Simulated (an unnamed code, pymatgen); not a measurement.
# What does ScTi3Sn2 look like in a diffractometer?

Space group P6/mmm (no. 191), a = 5.5955 Å, c = 4.7239 Å.

| site | atom | x | y | z |
| --- | --- | --- | --- | --- |
| 2c | Sn | 2/3 | 1/3 | 0 |
| 3g | Ti | 0 | 1/2 | 1/2 |
| 1a | Sc | 0 | 0 | 0 |

The structure is made up (other elements in a known structure type) and was relaxed with DFT (PBE) in that symmetry; it need not be stable.

Give the powder pattern for Cu Kα1 X-rays, λ = 1.54056 Å, 2θ from 5° to 80° (the 25 strongest lines; isotropic B of 0.34 Å² (Sn), 0.36 Å² (Ti) and 0.44 Å² (Sc)).

```tsv
2θ (°)	d (Å)	I	hkl
18.293	4.8459	42.4	100
18.769	4.7239	16.6	001
26.326	3.3826	1.4	101
31.962	2.7978	39.2	110
37.073	2.4229	2.1	200
37.324	2.4072	100.0	111
38.067	2.3620	26.0	002
41.868	2.1559	30.5	201
42.544	2.1232	9.3	102
49.740	1.8316	5.8	210
50.529	1.8048	20.5	112
53.624	1.7077	0.6	211
54.186	1.6913	1.0	202
56.962	1.6153	7.0	300
58.573	1.5746	0.8	003
60.527	1.5284	21.9	301
64.307	1.4474	5.1	212
66.822	1.3989	12.8	220
68.297	1.3722	14.7	113
69.937	1.3440	2.0	310
70.098	1.3413	2.8	221
70.580	1.3333	7.0	302
71.381	1.3203	5.4	203
73.149	1.2927	0.3	311
79.579	1.2036	14.8	222
```

The strongest lines are 111 at 37.32°, 100 at 18.29° and 110 at 31.96°. Calculated with pymatgen: kinematic powder X-ray diffraction, neutral independent atoms without anomalous dispersion, Lorentz-polarisation factor of an unpolarised beam without monochromator. The library's third form-factor coefficient of Sn was corrected from 2.118 to 2.78.

Intensity goes as |F|² × multiplicity × Lorentz-polarisation factor, with F = Σ f exp(−B s²) × Σ exp 2πi(hx + ky + lz) over the elements, s = sin θ/λ (f in electrons):

| hkl | s (Å⁻¹) | Sn: f·T × phase sum | Ti: f·T × phase sum | Sc: f·T × phase sum | abs F | m | LP | I |
| --- | --- | --- | --- | --- | --- | --- | --- | --- |
| 111 | 0.208 | 39.29 × (2.00) | 15.56 × (1.00) | 14.62 × (1.00) | 108.8 | 12 | 16.8 | 100.0 |
| 002 | 0.212 | 39.04 × (2.00) | 15.43 × (3.00) | 14.49 × (1.00) | 138.9 | 2 | 16.1 | 26.0 |
| 211 | 0.293 | 34.10 × (-1.00) | 12.95 × (1.00) | 12.13 × (1.00) | 9.0 | 24 | 7.4 | 0.6 |

For 111, |F| is 78 % of what all atoms in phase would give; for 211 it is 8 %.

Give the powder pattern for neutrons of λ = 1.5402 Å, 2θ from 5° to 100° (the 25 strongest lines; isotropic B of 1.14 Å² (Sn), 1.16 Å² (Ti) and 1.33 Å² (Sc)).

| 2θ (°) | d (Å) | I | hkl |
| --- | --- | --- | --- |
| 18.288 | 4.8459 | 23.1 | 100 |
| 18.765 | 4.7239 | 100.0 | 001 |
| 31.955 | 2.7978 | 66.3 | 110 |
| 37.315 | 2.4072 | 55.3 | 111 |
| 38.058 | 2.3620 | 4.0 | 002 |
| 41.858 | 2.1559 | 25.8 | 201 |
| 42.534 | 2.1232 | 8.3 | 102 |
| 49.727 | 1.8316 | 6.0 | 210 |
| 50.516 | 1.8048 | 52.6 | 112 |
| 56.948 | 1.6153 | 20.7 | 300 |
| 58.558 | 1.5746 | 10.1 | 003 |
| 60.511 | 1.5284 | 20.9 | 301 |
| 64.290 | 1.4474 | 7.1 | 212 |
| 68.278 | 1.3722 | 16.5 | 113 |
| 70.079 | 1.3413 | 42.8 | 221 |
| 70.561 | 1.3333 | 27.2 | 302 |
| 71.362 | 1.3203 | 8.8 | 203 |
| 79.557 | 1.2036 | 5.6 | 222 |
| 82.029 | 1.1735 | 6.8 | 401 |
| 82.487 | 1.1681 | 4.4 | 312 |
| 86.156 | 1.1275 | 10.7 | 303 |
| 90.113 | 1.0880 | 17.6 | 114 |
| 93.481 | 1.0575 | 16.6 | 410 |
| 94.847 | 1.0458 | 25.3 | 223 |
| 96.539 | 1.0319 | 17.9 | 411 |

The strongest lines are 001 at 18.77°, 110 at 31.95° and 111 at 37.31°. Calculated with pymatgen: kinematic powder neutron diffraction, constant wavelength, bound coherent scattering lengths of natural elements, Lorentz factor 1/(sin² θ cos θ), nuclear scattering alone.

Intensity goes as |F|² × multiplicity × Lorentz factor, with F = Σ b exp(−B s²) × Σ exp 2πi(hx + ky + lz) over the elements, s = sin θ/λ (b in fm):

| hkl | s (Å⁻¹) | Sn: b·T × phase sum | Ti: b·T × phase sum | Sc: b·T × phase sum | abs F | m | L | I |
| --- | --- | --- | --- | --- | --- | --- | --- | --- |
| 001 | 0.106 | 6.15 × (2.00) | -3.39 × (-3.00) | 12.11 × (1.00) | 34.6 | 2 | 38.1 | 100.0 |
| 112 | 0.277 | 5.70 × (2.00) | -3.15 × (-1.00) | 11.10 × (1.00) | 25.6 | 12 | 6.1 | 52.6 |
| 300 | 0.310 | 5.58 × (2.00) | -3.08 × (-1.00) | 10.82 × (1.00) | 25.1 | 6 | 5.0 | 20.7 |

For 001, |F| is 100 % of what all atoms in phase would give; for 300 it is 80 %.

Scattering powers: Sn Z = 50, b = 6.225 fm, Ti Z = 22, b = -3.438 fm and Sc Z = 21, b = 12.29 fm. Ti scatters neutrons with a negative length.

Run times and hardware (ScTi3Sn2), all on 4 threads of Arm Neoverse V2, shared host:

| program | run | level | atoms | k-mesh | cutoff | wall time |
| --- | --- | --- | --- | --- | --- | --- |
| pymatgen | X-ray powder pattern | – | – | – | – | 1.2 s |
| pymatgen | neutron powder pattern | – | – | – | – | 1.2 s |
| unnamed code | cell relaxation | PBE | 6 | 5×5×7 | 420 eV | 17 s |

[Logs are printed without paths, hosts, clocks, repeated set-up lines and the standing remarks that a program may print on its own settings, such as how far it seeks lower states.]

[A formula made up here can match a known compound.]
